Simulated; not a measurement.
# The 1T-HfO2 bilayer (AA) under a gate

How does the 1T-HfO2 bilayer (AA) take up charge from its gate?

Main program and level: unnamed code; plane-wave DFT, PBEsol-D3(BJ), built-in PAW, in the first sound run; inputs show where later runs differ.

## Step 1: The structure

The cell holds 6 atoms: 4 O and 2 Hf. Cell: a = 3.240 Å, b = 3.240 Å, c = 46.837 Å, α = 90.0°, β = 90.0°, γ = 120.0°. Regions: layer 1: 1T-HfO2, 3 atoms (2 O and 1 Hf); layer 2: 1T-HfO2, 3 atoms (2 O and 1 Hf). Vacuum lies along c.

## Step 2: Relaxing the slab

The starting cell is a guess, so the in-plane lattice and the atoms are relaxed first, with the slab cut off from its images along the normal.

Input file input.yaml:

```yaml
crystal:
  lattice:
    - [3.24, 0.0, 0.0]
    - [-1.62, 2.8059223083, 0.0]
    - [0.0, 0.0, 46.8371817536]
  atoms:
    - { symbol: O, position: [0.6666666667, 0.3333333333, 0.4152683674] }
    - { symbol: Hf, position: [0.0, 0.0, 0.4421550286] }
    - { symbol: O, position: [0.3333333333, 0.6666666667, 0.4690416898] }
    - { symbol: O, position: [0.6666666667, 0.3333333333, 0.5309583102] }
    - { symbol: Hf, position: [0.0, 0.0, 0.5578449714] }
    - { symbol: O, position: [0.3333333333, 0.6666666667, 0.5847316326] }
  periodic: [true, true, false]
kpoints:
  mp_grid: { grid: [12, 12, 1] }
hamiltonian:
  xc: pbesol
  dispersion: d3bj
scf:
  occupations: { method: fermi_dirac, width: 0.05 }
  convergence: { dr2_threshold: 1.0e-09 }
relax:
  f_tol: 0.004
  max_steps: 90
  cell: {}
output:
  write_potential: true
  write_density: true
  volumetric_format: npy
```

Started as:

```console
$ dft run input.yaml --threads 4 --pin off --max-ram 6144MiB --backend cpu --events-out ev --progress --plain --runs-dir out
```

Numbers of over 12 decimals in the logs are rounded to 6 here.

What it wrote:

```text
Warning: relax.cell: scf.convergence.dr2_threshold = 1e-9 eV is looser than the 1.86484539682e-10 eV advised for a relaxation that steers and ends on the stress (1e-10 eV for each atom of the cell: 6, times the square of relax.cell.stress_2d_tol = 0.05 N/m over 17.9 Å (the atoms' height at the walk's start and 5 Å past either face), 2.788e-2 GPa, over a crystal's default 0.05). What an SCF threshold leaves in a stress goes as its square root, and in the free energy as the threshold itself, and one threshold admits the most on a small cell: [figures from the program's tests cut] Set scf.convergence.dr2_threshold to 1.86484539682e-10 eV or tighter. [rest of the remark cut]
Engine: dft, aarch64-unknown-linux-gnu
Pseudopotentials: kind: paw
Pseudopotential: O, paw, valence charge 6, recommended cutoff 420 eV (normal), O.paw
Pseudopotential: Hf, paw, valence charge 26, recommended cutoff 420 eV (normal), Hf.paw
Functional definition: PBEsol
  exchange = pbesol_x
  correlation = pbesol_c
Crystal: 6 atoms, lattice volume = 425.806 Å³
Basis set: ecut = 420 eV, 8473 PW (Γ), exchange–correlation on 48×48×640 points (8 copies of the dense FFT grid, shifted against one another)
Bands: 46, of which v1, the nominal top of the filled ones, is band 38 counted from 1 (37 counted from 0)
Symmetry: 12 space group operations
Space group: P-3m1 (ITA 164), of the structure as read, at distance tolerance 7.5e-5 Å
k-points: 19 of 144
Non-local potential: O, projectors of the file, l = 0: 2, l = 1: 2, l = 2: 1
Non-local potential: Hf, projectors of the file, l = 0: 3, l = 1: 2, l = 2: 2, l = 3: 3
PAW form: soft (Blöchl's): semilocal exchange-correlation on the pseudo side does not see the compensation charge
PAW frozen core: O, regenerated for the run's functional, and the local potential with it (the file was generated under x = pbe(κ = 0.804, μ = 0.219515), c = pbe(β = 0.066725))
PAW frozen core: Hf, regenerated for the run's functional, and the local potential with it (the file was generated under x = pbe(κ = 0.804, μ = 0.219515), c = pbe(β = 0.066725))
PAW one-centre angular grid: O, 110 points (default); XC on 64 Gauss nodes
PAW one-centre angular grid: Hf, 590 points (default); XC on 64 Gauss nodes
Initial density: superposition of atomic densities (neutral atoms: chi_scale 0, normalization atom), corrected by the library's trained network
Initial wavefunctions: pseudopotential atomic-orbital guess
Functional: x = pbesol(κ = 0.804, μ = 0.123457), c = pbesol(β = 0.046)
SCF iter   1: F=—  HF=-33446.835325 eV  |F-HF|=—  |Δ(HF+E_count)|=         —  Δρ=8.75e-3  dr2=3.58e-1  ethr=1.77e-3  ⟨swp⟩=11.6  Hψ=5008  notcnv=0  defer=9
preconditioner: auto → Resta (q_TF=auto, 2.047 Å⁻¹)  ε∞=1.8  [insulator: Δε(μ)=2.924 eV  Ē_g=16.946 eV  σ=0.050 eV  W_gap=1.00  n_scr=30 (ndim 8)  ℏωp=15.3 eV  f_vac=0.777  D(μ)=0.00/eV (n_scr^D=0)  ε∞_Penn≈1.8  vacuum switching on, ρ_ref=2.1e-2 e/Å³]
SCF iter   2: F=—  HF=-33446.820658 eV  |F-HF|=—  |Δ(HF+E_count)|=   1.47e-2  Δρ=7.55e-3  dr2=2.63e-1  ethr=4.71e-4  ⟨swp⟩=3.9  Hψ=2095  notcnv=0  defer=49
SCF iter   3: F=—  HF=-33446.768554 eV  |F-HF|=—  |Δ(HF+E_count)|=   5.21e-2  Δρ=7.33e-4  dr2=2.52e-3  ethr=3.46e-4  ⟨swp⟩=2.9  Hψ=1769  notcnv=0  defer=49
SCF iter   4: F=—  HF=-33446.768818 eV  |F-HF|=—  |Δ(HF+E_count)|=   2.65e-4  Δρ=5.96e-4  dr2=1.88e-3  ethr=3.31e-6  ⟨swp⟩=3.9  Hψ=2285  notcnv=0  defer=49
SCF iter   5: F=—  HF=-33446.768923 eV  |F-HF|=—  |Δ(HF+E_count)|=   1.05e-4  Δρ=1.88e-4  dr2=8.84e-5  ethr=2.48e-6  ⟨swp⟩=2.8  Hψ=1098  notcnv=0  defer=49
SCF iter   6: F=—  HF=-33446.768967 eV  |F-HF|=—  |Δ(HF+E_count)|=   4.40e-5  Δρ=7.13e-5  dr2=1.14e-5  ethr=1.16e-7  ⟨swp⟩=3.3  Hψ=1941  notcnv=0  defer=49
SCF iter   7: F=—  HF=-33446.768990 eV  |F-HF|=—  |Δ(HF+E_count)|=   2.36e-5  Δρ=4.11e-5  dr2=3.98e-6  ethr=1.51e-8  ⟨swp⟩=3.3  Hψ=2073  notcnv=0  defer=49
SCF iter   8: F=—  HF=-33446.768892 eV  |F-HF|=—  |Δ(HF+E_count)|=   9.86e-5  Δρ=1.65e-5  dr2=6.97e-7  ethr=5.24e-9  ⟨swp⟩=2.8  Hψ=1755  notcnv=0  defer=49
SCF iter   9: F=—  HF=-33446.768891 eV  |F-HF|=—  |Δ(HF+E_count)|=   6.33e-7  Δρ=3.48e-6  dr2=3.97e-8  ethr=9.17e-10  ⟨swp⟩=3.1  Hψ=2007  notcnv=0  defer=49
SCF iter  10: F=—  HF=-33446.768891 eV  |F-HF|=—  |Δ(HF+E_count)|=   1.38e-8  Δρ=5.83e-7  dr2=1.36e-9  ethr=5.22e-11  ⟨swp⟩=3.4  Hψ=2112  notcnv=0  defer=49
SCF iter  11: F=-33446.768891 eV  HF=-33446.768891 eV  |F-HF|=8.00e-11  |Δ(HF+E_count)|=   1.52e-9  Δρ=1.41e-7  dr2=8.33e-11  ethr=1.32e-12  ⟨swp⟩=12.9  Hψ=7965  notcnv=0
SCF 1 converged in 11 iterations: F = -33446.768891 eV  dr2 = 8.33e-11
  greatest PAW one-centre occupation: 0.999 electrons in one spin orbital (limit 2), on the Hf atom at site 4 (counted from 0), in its partial waves of l = 3
relax step   1: F+E_penalty+E_count = -33446.76889114 eV  Δ(F+E_penalty+E_count) = +0.000e0 eV  max|allowed force component| = 4.327e0 eV/Å  Δτ_max = 0.0000 Å  P = -20.132 N/m  Ω = 425.806 Å³  fix = [c, alpha, beta]  reactions: c -0.000 N/m  (11 SCF iters, accepted)
Crystal: 6 atoms, lattice volume = 421.148 Å³
Basis set: ecut = 420 eV, 8365 PW (Γ), exchange–correlation on 48×48×640 points (8 copies of the dense FFT grid, shifted against one another)
Initial density: handed on by an earlier stage of this run
Initial wavefunctions: those handed on with the density
iter 1 solved again at ethr=1.21e-3 eV; its pass at ethr=3.10e-3 eV (dr2=9.20e-1 eV) is discarded
SCF iter   1: F=—  HF=-33449.640156 eV  |F-HF|=—  |Δ(HF+E_count)|=         —  Δρ=1.41e-2  dr2=9.44e-1  ethr=1.21e-3  ⟨swp⟩=2.3  Hψ=5906  notcnv=0
preconditioner: auto → Resta (q_TF=auto, 2.051 Å⁻¹)  ε∞=1.8  [insulator: Δε(μ)=4.358 eV  Ē_g=17.645 eV  σ=0.050 eV  W_gap=1.00  n_scr=30 (ndim 8)  ℏωp=15.4 eV  f_vac=0.787  D(μ)=0.00/eV (n_scr^D=0)  ε∞_Penn≈1.8  vacuum switching on, ρ_ref=2.3e-2 e/Å³]
SCF iter   2: F=—  HF=-33449.294209 eV  |F-HF|=—  |Δ(HF+E_count)|=   3.46e-1  Δρ=4.16e-3  dr2=1.12e-1  ethr=1.21e-3  ⟨swp⟩=4.8  Hψ=1985  notcnv=0
SCF iter   3: F=—  HF=-33449.273983 eV  |F-HF|=—  |Δ(HF+E_count)|=   2.02e-2  Δρ=3.02e-3  dr2=3.49e-2  ethr=1.47e-4  ⟨swp⟩=4.7  Hψ=2158  notcnv=0  defer=4
SCF iter   4: F=—  HF=-33449.265735 eV  |F-HF|=—  |Δ(HF+E_count)|=   8.25e-3  Δρ=8.53e-4  dr2=1.09e-3  ethr=4.59e-5  ⟨swp⟩=3.1  Hψ=1915  notcnv=0  defer=8
SCF iter   5: F=—  HF=-33449.265874 eV  |F-HF|=—  |Δ(HF+E_count)|=   1.39e-4  Δρ=2.81e-4  dr2=2.00e-4  ethr=1.44e-6  ⟨swp⟩=3.3  Hψ=2025  notcnv=0  defer=11
SCF iter   6: F=—  HF=-33449.265951 eV  |F-HF|=—  |Δ(HF+E_count)|=   7.68e-5  Δρ=1.85e-4  dr2=2.18e-4  ethr=2.63e-7  ⟨swp⟩=3.5  Hψ=1953  notcnv=0  defer=11
[...]
[... from here on, the SCF cycles and remarks between the steps are left out ...]
relax step   4: F+E_penalty+E_count = -33449.66912722 eV  Δ(F+E_penalty+E_count) = -8.260e-2 eV  max|allowed force component| = 7.009e-2 eV/Å  Δτ_max = 0.1943 Å  P = -0.950 N/m  Ω = 419.294 Å³  energy of the carried Pulay correction = +5.669e-3 eV  fix = [c, alpha, beta]  reactions: c -0.000 N/m  (12 SCF iters, accepted)
relax step   5: F+E_penalty+E_count = -33449.68383095 eV  Δ(F+E_penalty+E_count) = -1.470e-2 eV  max|allowed force component| = 8.971e-2 eV/Å  Δτ_max = 0.1968 Å  P = -0.633 N/m  Ω = 418.724 Å³  energy of the carried Pulay correction = +6.169e-3 eV  fix = [c, alpha, beta]  reactions: c -0.000 N/m  (12 SCF iters, accepted)
relax step   6: F+E_penalty+E_count = -33449.68541985 eV  Δ(F+E_penalty+E_count) = -1.589e-3 eV  max|allowed force component| = 8.431e-3 eV/Å  Δτ_max = 0.0576 Å  P = -0.049 N/m  Ω = 418.263 Å³  energy of the carried Pulay correction = +6.575e-3 eV  fix = [c, alpha, beta]  reactions: c -0.000 N/m  (10 SCF iters, accepted)
relax step   7: F+E_penalty+E_count = -33449.68590956 eV  Δ(F+E_penalty+E_count) = -4.897e-4 eV  max|allowed force component| = 8.322e-3 eV/Å  Δτ_max = 0.0187 Å  P = +0.065 N/m  Ω = 418.154 Å³  energy of the carried Pulay correction = +6.671e-3 eV  fix = [c, alpha, beta]  reactions: c +0.000 N/m  (10 SCF iters, accepted)
relax step   8: F+E_penalty+E_count = -33449.68588598 eV  Δ(F+E_penalty+E_count) = +2.358e-5 eV  max|allowed force component| = 6.491e-4 eV/Å  Δτ_max = 0.0058 Å  P = -0.002 N/m  Ω = 418.213 Å³  energy of the carried Pulay correction = +6.619e-3 eV  fix = [c, alpha, beta]  reactions: c -0.000 N/m  (8 SCF iters, accepted)
relax step   9: F+E_penalty+E_count = -33449.68003710 eV  Δ(F+E_penalty+E_count) = +5.849e-3 eV  max|allowed force component| = 1.184e-3 eV/Å  Δτ_max = 0.0000 Å  P = -0.137 N/m  Ω = 418.213 Å³  fix = [c, alpha, beta]  reactions: c -0.000 N/m  stress off target by 1.37e-1 N/m on what of the cell is left free  SCF on the basis re-selected at this cell (its energy is not comparable with the rows above)  (6 SCF iters)
relax step  10: F+E_penalty+E_count = -33449.68027429 eV  Δ(F+E_penalty+E_count) = -2.372e-4 eV  max|allowed force component| = 8.133e-4 eV/Å  Δτ_max = 0.0012 Å  P = -0.004 N/m  Ω = 417.969 Å³  energy of the carried Pulay correction = +2.141e-4 eV  fix = [c, alpha, beta]  reactions: c -0.000 N/m  (7 SCF iters, accepted)
iter 1 solved again at ethr=1.36e-7 eV; its pass at ethr=3.10e-3 eV (dr2=1.04e-4 eV) is discarded
SCF iter   1: F=—  HF=-33449.680257 eV  |F-HF|=—  |Δ(HF+E_count)|=         —  Δρ=2.30e-6  dr2=4.44e-9  ethr=1.36e-7  ⟨swp⟩=6.8  Hψ=10182  notcnv=0
eigensolver tolerance schedule: the retry pair's looser diagonalisation over-reported the residual by 23296.56 of it (diagonalisation noise at an unbounded share of the residual, at the tolerance the schedule requests for it); recorded, not acted on — ethr = c·dr2/N_el stays at c = 1.0e-1
preconditioner: auto → Resta (q_TF=auto, 2.054 Å⁻¹)  ε∞=1.8  [insulator: Δε(μ)=4.683 eV  Ē_g=17.725 eV  σ=0.050 eV  W_gap=1.00  n_scr=30 (ndim 8)  ℏωp=15.4 eV  f_vac=0.801  D(μ)=0.00/eV (n_scr^D=0)  ε∞_Penn≈1.8  vacuum switching on, ρ_ref=2.3e-2 e/Å³]
SCF iter   2: F=—  HF=-33449.680097 eV  |F-HF|=—  |Δ(HF+E_count)|=   1.61e-4  Δρ=1.05e-6  dr2=1.52e-9  ethr=5.85e-12  ⟨swp⟩=6.9  Hψ=4243  notcnv=0
SCF iter   3: F=-33449.680097 eV  HF=-33449.680097 eV  |F-HF|=7.28e-10  |Δ(HF+E_count)|=   1.05e-9  Δρ=6.08e-7  dr2=9.17e-10  ethr=1.32e-12  ⟨swp⟩=22.9  Hψ=8983  notcnv=0
SCF 11 converged in 3 iterations: F = -33449.680097 eV  dr2 = 9.17e-10
relax step  11: F+E_penalty+E_count = -33449.68009677 eV  Δ(F+E_penalty+E_count) = +1.775e-4 eV  max|allowed force component| = 7.867e-4 eV/Å  Δτ_max = 0.0000 Å  P = -0.007 N/m  Ω = 417.969 Å³  fix = [c, alpha, beta]  reactions: c -0.000 N/m  stress off target by 6.94e-3 N/m on what of the cell is left free  SCF on the basis re-selected at this cell (its energy is not comparable with the rows above)  (3 SCF iters)
basis re-selected at this cell: Δ(F+E_penalty+E_count) = +1.775e-4 eV, ΔP = -0.003 N/m vs the last step (what re-selecting the basis moved, of the pressure what is left beyond the Pulay correction that the steps carried, after the strain that the cell walked since its last selection, with what the two solves' SCF thresholds leave and, on support functions, any second-order correction that the steps lacked; it is no m [...]
WARN: The output density's exchange-correlation potential varies sharply where the density is thin. Do not read a vacuum level from v_tot or v_xc, or from such a field of the output density. On a cell that repeats whose density bears no net charge and no dipole along the vacuum's axis use v_es (v_loc + v_h of the components); under efield.dipole_correction with no amplitude use v_es + v_field, which holds any externa [...]
SCF converged after 3 iterations
Free energy (F): -33449.680097 eV
Harris-Foulkes:  -33449.680097 eV  (|F-HF|=7.28e-10)
Internal energy: -33449.680097 eV  (E = F + TS)
E sigma→0 (E₀):  -33449.680097 eV
Fermi energy:    -5.528399 eV
--- Per-component energies (eV) ---
  E_band       = -1633.788359
  E_kinetic    = 1542.285344
  E_local      = -539185.409958  (includes V_loc(G=0)·N_el)
  E_nonlocal   = -2280.798185
  E_hartree    = 268248.310893
  E_xc         = -886.047456
  E_vxc        = -904.835082  (∫ρ·V_xc dr)
  E_paw        = -14223.915618  (= ΣΔE_a)
  E_vpaw       = 2698.344186  (= ΣTr[D̂ρ^β])
  E_aug_tail   = 0.009857  (compensation charges beyond the density's cutoff)
  E_ewald      = 253334.020448
  E_disp       = -0.778755  (pairwise vdW)
  E_core_change = 2.643335  (= ΣΔE_core)
  E_smearing   = -0.000000  (= −TS)
  E_closure    = -0.000000  (closes the sum)
  Σ components = -33449.680097   (vs F -33449.680097, Δ=0.00e0)
--- Forces (eV/Å), atoms counted from 1 ---
  atom   1  O      0.00000000    -0.00000000    -0.00078671
  atom   2  Hf     0.00000000     0.00000000     0.00018643
  atom   3  O     -0.00000000     0.00000000     0.00057101
  atom   4  O      0.00000000    -0.00000000    -0.00057101
  atom   5  Hf     0.00000000    -0.00000000    -0.00018643
  atom   6  O      0.00000000     0.00000000     0.00078671
  max |Σ_I F_I| component: 9.32e-18 eV/Å
--- 2D stress c σ (N/m, compression-positive) ---
       -0.006942       0.000000      -0.000000
       -0.000000      -0.006942       0.000000
       -0.000000       0.000000      -0.000000
  P = ½ c Tr σ = -0.0069 N/m
--- Band table (eV; the first three rows and the last of 19) ---
  k-point 0: bands = [... 34 lower, -8.1631, -8.1631, -8.1210, -8.1210, -2.7850, -2.7850, -2.7335, -2.7335, ... 4 higher]
  k-point 1: bands = [... 34 lower, -8.4358, -8.2761, -8.2248, -8.1131, -2.8045, -2.7439, -2.6087, -2.5586, ... 4 higher]
  k-point 2: bands = [... 34 lower, -8.5379, -8.4721, -8.3565, -7.9898, -2.9079, -2.7742, -2.1604, -2.1146, ... 4 higher]
  k-point 18: bands = [... 34 lower, -9.0264, -9.0264, -8.6983, -8.5066, -3.0708, -2.5922, -1.4915, -1.4915, ... 4 higher]
  ° read free of the cell's end (the report's vacuum.weakly_bound_levels)
--- Relaxed structure (9 steps of the walk, 9 accepted, 2 SCFs on fresh bases) ---
  F+E_penalty+E_count = -33449.68009677 eV   max|allowed force component| = 7.867e-4 eV/Å   (the final SCF, on the basis selected at the relaxed cell)
  cell:  # Å, volume = 417.9689 Å³
    - [3.210046, 0, 0]
    - [-1.605023, 2.779982, 0]
    - [0, 0, 46.8371817536]
  atoms:
    - { symbol: O, position: [0.666667, 0.333333, 0.430439] }
    - { symbol: Hf, position: [-4.7954956753384736e-18, 0, 0.451119] }
    - { symbol: O, position: [0.333333, 0.666667, 0.471751] }
    - { symbol: O, position: [0.666667, 0.333333, 0.528249] }
    - { symbol: Hf, position: [4.795495675338474e-18, 0, 0.548881] }
    - { symbol: O, position: [0.333333, 0.666667, 0.569561] }
```

It took 60 s on 4 threads of Arm Neoverse V2, shared host; peak memory 1.1 GiB; 3.9 min of CPU time.

Step by step:

```csv
step,energy less that of the first step (eV),largest force component (eV/Å),volume (Å³)
1,0.0000,4.3273,425.81
2,-2.4969,1.7320,421.15
3,-2.8176,0.6525,410.14
4,-2.9002,0.0701,419.29
5,-2.9149,0.0897,418.72
6,-2.9165,0.0084,418.26
7,-2.9170,0.0083,418.15
8,-2.9170,0.0006,418.21
9*,-2.9111,0.0012,418.21
10,-2.9114,0.0008,417.97
11*,-2.9112,0.0008,417.97
```

Relaxation steps marked * repeat the geometry before them on a plane-wave basis chosen anew for their cell, so energy and pressure can jump there.

Forces are held to the 12 operations that the run works with; a distortion that breaks them can't arise in this run.

```csv
cell as run,before,after,change
a (Å),3.240,3.210,-0.9 %
b (Å),3.240,3.210,-0.9 %
```

The atoms that moved most (Å, along periodic axes as changes of fractional coordinates times the final cell, across vacuum about the mean position):

```csv
atom,dx,dy,dz,length
O1,0.000,0.000,0.711,0.711
O6,0.000,0.000,-0.711,0.711
Hf5,0.000,0.000,-0.420,0.420
Hf2,0.000,0.000,0.420,0.420
O4,0.000,0.000,-0.127,0.127
O3,0.000,0.000,0.127,0.127
```

The relaxed structure:

```xyz
6
Lattice="3.2100 0.0000 0.0000 -1.6050 2.7800 0.0000 0.0000 0.0000 46.8372" Properties=species:S:1:pos:R:3
O     1.6050    0.9267   20.1606
Hf    0.0000    0.0000   21.1291
O     0.0000    1.8533   22.0955
O     1.6050    0.9267   24.7417
Hf    0.0000    0.0000   25.7080
O     0.0000    1.8533   26.6766
```

This step gave:

```yaml
gap_on_the_k_mesh: 4.683 eV
```

The lattice constant a goes from 3.240 to 3.210 Å.

(Part 1 of 3 ends here.)

[Logs are printed without paths, hosts, clocks, repeated set-up lines and the standing remarks that a program may print on its own settings, such as how far it seeks lower states.]

[Hosts, paths, dates, database ids (printed as entryN), source tags and the programs' standing remarks are cut or masked in the printed files.]

[Maps of the electrostatic potential energy from the program leave out the sawtooth potential of an applied field or a dipole correction, so their vacuum need not be flat; planar profiles and work functions include it.]
